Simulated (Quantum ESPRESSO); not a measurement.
## Ag (Silver): phonons and their coupling to the electrons

How strong is the electron-phonon coupling in Ag (Silver)?

Program: Quantum ESPRESSO 7.5. Level of theory: DFT PBE, scalar-relativistic, plane waves, PseudoDojo norm-conserving pseudopotentials. Results are calculated unless marked as measured.

### Step 1. The starting structure

The structure is cubic, space group Fm-3m (No. 225). Conventional cell: a = 4.085 Å, b = 4.085 Å, c = 4.085 Å, α = 90.00°, β = 90.00°, γ = 90.00°. Nearest to Ag lie 12 Ag at 2.89 Å.

### Step 2. A first look

A cheap run with smearing and empty bands tells whether the crystal has a gap, which decides between fixed occupations and smearing later on.

File probe.in:

```
&control
   calculation = 'scf'
   prefix = 'x'
   outdir = './tmp'
   pseudo_dir = './pseudo'
   tprnfor = .true.
   tstress = .true.
   verbosity = 'high'
/
&system
   ibrav = 0
   nat = 1
   ntyp = 1
   ecutwfc = 82.0
   occupations = 'smearing'
   smearing = 'gaussian'
   degauss = 0.01
/
&electrons
   conv_thr = 1.0d-07
   mixing_beta = 0.7
   electron_maxstep = 100
/
ATOMIC_SPECIES
 Ag    107.8682  Ag.upf
CELL_PARAMETERS angstrom
     0.000000000    2.042750000    2.042750000
     2.042750000    0.000000000    2.042750000
     2.042750000    2.042750000    0.000000000
ATOMIC_POSITIONS crystal
 Ag     0.000000000   0.000000000   0.000000000
K_POINTS automatic
 8 8 8 0 0 0
```

Launch:

```sh
$ OMP_NUM_THREADS=1 mpirun -n 4 pw.x -nk 4 -in probe.in > probe.out
```

The log of the run:

```text
[banners, grids, parts of the stress and lines that vanish by symmetry left out]
Program PWSCF v.7.5
     Message from routine setup:
     using ibrav=0 with symmetry is DISCOURAGED, use correct ibrav instead
[...]
kinetic-energy cutoff     =      82.0000  Ry
     charge density cutoff     =     328.0000  Ry
     scf convergence threshold =      1.0E-07
[...]
Exchange-correlation= PBE
                           (   1   4   3   4   0   0   0)
[...]
48 Sym. Ops., with inversion, found
[...]
(     0          1          0      )
                  (     0          0          1      )
[...]
( -0.0000000  1.0000000  0.0000000 )
                  ( -0.0000000  0.0000000  1.0000000 )
[...]
(     1          0         -1      )
                  (     0          0         -1      )
[...]
(  1.0000000 -0.0000000 -0.0000000 )
                  (  0.0000000 -1.0000000 -0.0000000 )
[...]
(    -1          1          0      )
                  (     0          1         -1      )
[...]
( -1.0000000  0.0000000 -0.0000000 )
                  ( -0.0000000  1.0000000 -0.0000000 )
[...]
number of k points=    29  Gaussian smearing, width (Ry)=  0.0100
[...]
End of self-consistent calculation
[...]
the Fermi energy is    17.2815 ev
!    total energy              =    -310.03509943 Ry
[...]
convergence has been achieved in   6 iterations
[...]
atom    1 type  1   force =     0.00000000    0.00000000    0.00000000
[...]
Total force =     0.000000     Total SCF correction =     0.000000
[...]
total   stress  (Ry/bohr**3)                   (kbar)     P=       51.22
[...]
XML data file, charge density, pseudopotentials, collected wavefunctions

   JOB DONE.
```

The job ended after 2.2 s (4 MPI ranks of Arm Neoverse V1, shared host).

Read from the output:

```
volume per atom   : 17.05 Å³
pressure          : 5.122 GPa
gap on the k-mesh : 0 eV
```

No gap opens on this mesh, so smearing is kept; the start stands at 5.1 GPa.

### Step 3. Relaxation

The relaxation runs at a cutoff a fifth above that of the response, since stress converges more slowly with the basis than frequencies do. Forces and stress are brought to rest with tight thresholds.

File relax.in:

```
&control
   calculation = 'vc-relax'
   prefix = 'x'
   outdir = './tmp'
   pseudo_dir = './pseudo'
   tprnfor = .true.
   tstress = .true.
   forc_conv_thr = 2.0d-05
   etot_conv_thr = 1.0d-07
   nstep = 40
/
&system
   ibrav = 0
   nat = 1
   ntyp = 1
   ecutwfc = 98
   occupations = 'smearing'
   smearing = 'mv'
   degauss = 0.02
/
&electrons
   conv_thr = 1.0d-11
   mixing_beta = 0.7
   electron_maxstep = 100
/
&ions
/
&cell
   press_conv_thr = 0.2
/
ATOMIC_SPECIES
 Ag    107.8682  Ag.upf
CELL_PARAMETERS angstrom
     0.000000000    2.042750000    2.042750000
     2.042750000    0.000000000    2.042750000
     2.042750000    2.042750000    0.000000000
ATOMIC_POSITIONS crystal
 Ag     0.000000000   0.000000000   0.000000000
K_POINTS automatic
 16 16 16 0 0 0
```

Launch:

```sh
$ OMP_NUM_THREADS=1 mpirun -n 4 pw.x -nk 4 -in relax.in > relax.out
```

The log of the run:

```text
[banners, grids, parts of the stress and lines that vanish by symmetry left out]
[banner, memory and clock lines left out]
Program PWSCF v.7.5

[...]
kinetic-energy cutoff     =      98.0000  Ry
     charge density cutoff     =     392.0000  Ry
     scf convergence threshold =      1.0E-11
[...]
energy convergence thresh.=      1.0E-07
     force convergence thresh. =      2.0E-05
     press convergence thresh. =      2.0E-01
     Exchange-correlation= PBE
                           (   1   4   3   4   0   0   0)
[...]
48 Sym. Ops., with inversion, found
[...]
number of k points=   145  Marzari-Vanderbilt smearing, width (Ry)=  0.0200
[...]
End of self-consistent calculation
[...]
the Fermi energy is    17.3889 ev
!    total energy              =    -310.03724317 Ry
[...]
convergence has been achieved in   9 iterations
[...]
atom    1 type  1   force =     0.00000000    0.00000000    0.00000000
     Total force =     0.000000     Total SCF correction =     0.000000
[...]
total   stress  (Ry/bohr**3)                   (kbar)     P=       47.68
[...]
number of bfgs steps    =   0
[...]
CELL_PARAMETERS (angstrom)
[...]
ATOMIC_POSITIONS (crystal)
Ag               0.0000000000        0.0000000000        0.0000000000
[...]
New effective cutoffs (rho, wfc):  383.21   96.42
[...]
End of self-consistent calculation
[...]
the Fermi energy is    16.8460 ev
!    total energy              =    -310.03789495 Ry
[...]
convergence has been achieved in   6 iterations
[...]
atom    1 type  1   force =     0.00000000    0.00000000    0.00000000
     Total force =     0.000000     Total SCF correction =     0.000000
[...]
total   stress  (Ry/bohr**3)                   (kbar)     P=       21.05
[...]
number of bfgs steps    =   1
[...]
CELL_PARAMETERS (angstrom)
[...]
ATOMIC_POSITIONS (crystal)
Ag               0.0000000000        0.0000000000        0.0000000000
[...]
New effective cutoffs (rho, wfc):  378.25   95.18
[...]
End of self-consistent calculation
[...]
the Fermi energy is    16.4193 ev
!    total energy              =    -310.03807425 Ry
[...]
convergence has been achieved in   7 iterations
[...]
atom    1 type  1   force =     0.00000000    0.00000000    0.00000000
     Total force =     0.000000     Total SCF correction =     0.000000
[...]
total   stress  (Ry/bohr**3)                   (kbar)     P=        2.04
[...]
number of bfgs steps    =   2
[...]
CELL_PARAMETERS (angstrom)
[...]
ATOMIC_POSITIONS (crystal)
Ag               0.0000000000        0.0000000000        0.0000000000
[...]
New effective cutoffs (rho, wfc):  377.71   95.04
[...]
End of self-consistent calculation
[...]
the Fermi energy is    16.3736 ev
!    total energy              =    -310.03807610 Ry
[...]
convergence has been achieved in   6 iterations
[...]
atom    1 type  1   force =     0.00000000    0.00000000    0.00000000
     Total force =     0.000000     Total SCF correction =     0.000000
[...]
total   stress  (Ry/bohr**3)                   (kbar)     P=        0.10
[...]
number of bfgs steps    =   3
[...]
small trust_radius: resetting bfgs history
[...]
CELL_PARAMETERS (angstrom)
[...]
ATOMIC_POSITIONS (crystal)
Ag               0.0000000000        0.0000000000        0.0000000000
[...]
New effective cutoffs (rho, wfc):  377.70   95.04
[...]
End of self-consistent calculation
[...]
the Fermi energy is    16.3725 ev
!    total energy              =    -310.03807610 Ry
[...]
convergence has been achieved in   4 iterations
[...]
atom    1 type  1   force =     0.00000000    0.00000000    0.00000000
     Total force =     0.000000     Total SCF correction =     0.000000
[...]
total   stress  (Ry/bohr**3)                   (kbar)     P=        0.05
[...]
bfgs converged in   5 scf cycles and   4 bfgs steps
[...]
End of BFGS Geometry Optimization
     Final enthalpy           =    -310.0380761039 Ry
     File ./tmp/x.bfgs deleted, as requested
[...]
CELL_PARAMETERS (angstrom)
[...]
ATOMIC_POSITIONS (crystal)
Ag               0.0000000000        0.0000000000        0.0000000000
[...]
Final scf calculation at the relaxed structure.
[...]
kinetic-energy cutoff     =      98.0000  Ry
     charge density cutoff     =     392.0000  Ry
     scf convergence threshold =      1.0E-13
[...]
press convergence thresh. =      2.0E-01
     Exchange-correlation= PBE
                           (   1   4   3   4   0   0   0)
[...]
48 Sym. Ops., with inversion, found
[...]
number of k points=   145  Marzari-Vanderbilt smearing, width (Ry)=  0.0200
[...]
End of self-consistent calculation
[...]
the Fermi energy is    16.3725 ev
!    total energy              =    -310.03807935 Ry
[...]
convergence has been achieved in  11 iterations
[...]
atom    1 type  1   force =     0.00000000    0.00000000    0.00000000
     Total force =     0.000000     Total SCF correction =     0.000000
[...]
total   stress  (Ry/bohr**3)                   (kbar)     P=        0.02
[...]
XML data file, charge density, pseudopotentials, collected wavefunctions
```

It took 80 s on 4 MPI ranks.

Step by step:

```
step  energy less that of the first step (eV)  largest force (eV/Å)  pressure (GPa)  volume (Å³)
   1                                   0.0000                0.0000            4.77        17.05
   2                                  -0.0089                0.0000            2.10        17.47
   3                                  -0.0113                0.0000            0.20        17.81
   4                                  -0.0113                0.0000            0.01        17.85
   5                                  -0.0113                0.0000            0.01        17.85
   6                                  -0.0114                0.0000            0.00        17.85
```

```
conventional cell, symmetrised  before  after  change
                         a (Å)   4.085  4.149  +1.5 %
                         b (Å)   4.085  4.149  +1.5 %
                         c (Å)   4.085  4.149  +1.5 %
              volume (Å³/atom)   17.05  17.85  +4.7 %
```

Final coordinates:

```
Ag
1.0
     0.00000    2.07427    2.07427
     2.07427    0.00000    2.07427
     2.07427    2.07427    0.00000
Ag
1
Direct
  0.00000 0.00000 0.00000
```

The last row of the table of steps is pw.x's closing run on a basis chosen anew for the final cell, so its energy can jump.

Numbers from this step:

| Property | Result |
| --- | --- |
| volume per atom | 17.85 Å³ |
| pressure | 0.002 GPa |

The volume changes by +4.7 % from the cell with which this run began.

### Step 4. Ground state

The response is built on this ground state, so it is converged far tighter than an energy would need. Smearing stays on, as the first look found no gap above 0.3 eV.

File scf.in:

```
&control
   calculation = 'scf'
   prefix = 'x'
   outdir = './tmp'
   pseudo_dir = './pseudo'
   tprnfor = .true.
   tstress = .true.
/
&system
   ibrav = 0
   nat = 1
   ntyp = 1
   ecutwfc = 82.0
   occupations = 'smearing'
   smearing = 'mv'
   degauss = 0.02
/
&electrons
   conv_thr = 1.0d-12
   mixing_beta = 0.7
   electron_maxstep = 100
/
ATOMIC_SPECIES
 Ag    107.8682  Ag.upf
CELL_PARAMETERS angstrom
     0.000000000    2.074268654    2.074268654
     2.074268654    0.000000000    2.074268654
     2.074268654    2.074268654    0.000000000
ATOMIC_POSITIONS crystal
 Ag     0.000000000   0.000000000   0.000000000
K_POINTS automatic
 16 16 16 0 0 0
```

Launch:

```sh
$ OMP_NUM_THREADS=1 mpirun -n 4 pw.x -nk 4 -in scf.in > scf.out
```

The log of the run:

```text
[banners, grids, parts of the stress and lines that vanish by symmetry left out]
[banner, memory and clock lines left out]
Program PWSCF v.7.5

[...]
kinetic-energy cutoff     =      82.0000  Ry
     charge density cutoff     =     328.0000  Ry
     scf convergence threshold =      1.0E-12
[...]
Exchange-correlation= PBE
                           (   1   4   3   4   0   0   0)
[...]
48 Sym. Ops., with inversion, found
[...]
number of k points=   145  Marzari-Vanderbilt smearing, width (Ry)=  0.0200
[...]
End of self-consistent calculation
[...]
the Fermi energy is    16.3726 ev
!    total energy              =    -310.03801674 Ry
[...]
convergence has been achieved in  10 iterations
[...]
atom    1 type  1   force =     0.00000000    0.00000000    0.00000000
     Total force =     0.000000     Total SCF correction =     0.000000
[...]
total   stress  (Ry/bohr**3)                   (kbar)     P=       -1.66
[...]
XML data file, charge density, pseudopotentials, collected wavefunctions
```

It took 9.9 s on 4 MPI ranks; 39 s of CPU time.

Numbers from this step:

```yaml
pressure: -0.1660 GPa
```

The cell stands at -0.17 GPa, close enough for phonons.

### Step 5. Levels on a dense mesh

The coupling is a sum over pairs of states at the Fermi level and needs a much denser mesh than the density does.

scf_fit.in, as its differences from scf.in of step 4:

```diff
@@ -16,5 +16,6 @@
    degauss = 0.02
+   la2F = .true.
 /
 &electrons
-   conv_thr = 1.0d-12
+   conv_thr = 1.0d-10
    mixing_beta = 0.7
@@ -31,2 +32,2 @@
 K_POINTS automatic
- 16 16 16 0 0 0
+ 48 48 48 0 0 0
```

Launch:

```sh
$ OMP_NUM_THREADS=1 mpirun -n 4 pw.x -nk 4 -in scf_fit.in > scf_fit.out
```

The log of the run:

```text
[banners, grids, parts of the stress and lines that vanish by symmetry left out]
[banner, memory and clock lines left out]
Program PWSCF v.7.5

[...]
kinetic-energy cutoff     =      82.0000  Ry
     charge density cutoff     =     328.0000  Ry
     scf convergence threshold =      1.0E-10
[...]
Exchange-correlation= PBE
                           (   1   4   3   4   0   0   0)
[...]
48 Sym. Ops., with inversion, found
[...]
number of k points=  2769  Marzari-Vanderbilt smearing, width (Ry)=  0.0200
[...]
End of self-consistent calculation
[...]
the Fermi energy is    16.4549 ev
!    total energy              =    -310.03798425 Ry
[...]
convergence has been achieved in   9 iterations
[...]
atom    1 type  1   force =     0.00000000    0.00000000    0.00000000
     Total force =     0.000000     Total SCF correction =     0.000000
[...]
total   stress  (Ry/bohr**3)                   (kbar)     P=       -2.08
[...]
XML data file, charge density, pseudopotentials, collected wavefunctions
```

Wall time 2.5 min (4 MPI ranks); 10 min of CPU time.

Read from the output:

```
pressure : -0.2080 GPa
```

### Step 6. Self-consistent run for the response

The run on the dense mesh left its levels for the electron-phonon sums; ph.x needs the ground state on the coarse mesh, so pw.x runs once more in the same folder.

scf.in is that of step 4.

Launch:

```sh
$ OMP_NUM_THREADS=1 mpirun -n 4 pw.x -nk 4 -in scf.in > scf.out
```

The log of the run:

```text
[banners, grids, parts of the stress and lines that vanish by symmetry left out]
[banner, memory and clock lines left out]
Program PWSCF v.7.5

[...]
kinetic-energy cutoff     =      82.0000  Ry
     charge density cutoff     =     328.0000  Ry
     scf convergence threshold =      1.0E-12
[...]
Exchange-correlation= PBE
                           (   1   4   3   4   0   0   0)
[...]
48 Sym. Ops., with inversion, found
[...]
number of k points=   145  Marzari-Vanderbilt smearing, width (Ry)=  0.0200
[...]
End of self-consistent calculation
[...]
the Fermi energy is    16.3726 ev
!    total energy              =    -310.03801674 Ry
[...]
convergence has been achieved in  10 iterations
[...]
atom    1 type  1   force =     0.00000000    0.00000000    0.00000000
     Total force =     0.000000     Total SCF correction =     0.000000
[...]
total   stress  (Ry/bohr**3)                   (kbar)     P=       -1.66
[...]
XML data file, charge density, pseudopotentials, collected wavefunctions
```

It took 10 s on 4 MPI ranks.

Read from the output:

* pressure: -0.1660 GPa

[end of part 1 of 3]

[Host names and launcher messages were left out of these logs when they were recorded.]

[Logs are printed without paths, hosts, clocks, repeated set-up lines and the standing remarks that a program may print on its own settings, such as how far it seeks lower states.]

[Hosts, paths, dates, database ids (printed as entryN), source tags and the programs' standing remarks are cut or masked in the printed files.]
